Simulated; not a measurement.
# Calculated records

## (AlN)2(GaN)1 [001] superlattice, started as zinc blende: phonons and vibrational spectra

The structure is tetragonal, space group I-4m2 (No. 119). The conventional cell has a = 3.128 Å, b = 3.128 Å, c = 13.216 Å, α = 90.00°, β = 90.00°, γ = 90.00°. Al has 4 N at 1.89 to 1.90 Å nearest. Ga has 4 N at 1.95 Å nearest. Nearest to N lie 4 Al at 1.90 Å. Nearest to N lie 2 Al at 1.89 Å and 2 Ga at 1.95 Å. Farther neighbours and most contacts between anions are not listed.

```xyz
6
Lattice="2.2117 2.2117 0.0000 -2.2117 2.2117 0.0000 2.2117 0.0000 6.6081" Properties=species:S:1:pos:R:3 pbc="T T T"
Al    0.0000    0.0000    0.0219
Al    0.0000    2.2117    2.1808
Ga    2.2117    2.2117    4.4054
N     1.1059    1.1059    1.1013
N     1.1059    3.3176    3.2488
N     1.1059    1.1059    5.5620
```

| Property | Result |
| --- | --- |
| method | DFT PBEsol, scalar-relativistic, plane waves, PAW |
| program | unnamed code |
| settings of one run | cutoff 420 eV, 8×8×8 k-mesh, fixed occupations |
| cost | 4 runs, 5.4 min in all on 8 threads of Arm Neoverse V2, shared host (the runs of this entry) |
| notes | The structure was built from a prototype and need not be the compound’s stable phase. The program’s warnings: field response mesh resolution and symmetry narrowed by fft grid. With the field response the log warns that the k mesh is coarse for the force constants too, so the frequencies may not be converged. The starting cell was built on a prototype and not taken from a measurement, so the phase need not exist. With the macroscopic field of the longitudinal modes the top of the zone-centre spectrum lies at 841 cm⁻¹, against 766 cm⁻¹ without it. Averaged over orientations, the strongest Raman line at 532 nm and 300 K is at 573 cm⁻¹, among the modes without the field; their longitudinal partners can be Raman active too. These are harmonic frequencies at zero temperature: anharmonic shifts, linewidths and thermal expansion are left out. |
| space group after relaxation (within 0.01 Å) | I-4m2 |
| volume per atom | 10.8 Å³ |
| gap on the k-mesh | 3.14 eV |
| highest optical mode at the zone centre (no LO-TO term) | 766 cm⁻¹ |
| top of the zone-centre spectrum with the field | 841 cm⁻¹ |
| lowest optical zone-centre mode | 209 cm⁻¹ |
| mean high-frequency dielectric constant | 5.02 |
| mean static dielectric constant | 9.12 |
| largest Born charge (third of the trace) | -2.62 e |
| imaginary modes at Γ (the only wavevector solved) | none |

The structure is stable against zone-centre distortions, since no mode there is imaginary; runs at other wavevectors are not part of this account. Without the field, the optical modes at Γ span 209 to 766 cm⁻¹.

[Logs are printed without paths, hosts, clocks, repeated set-up lines and the standing remarks that a program may print on its own settings, such as how far it seeks lower states.]

[Hosts, paths, dates, database ids (printed as entryN), source tags and the programs' standing remarks are cut or masked in the printed files.]
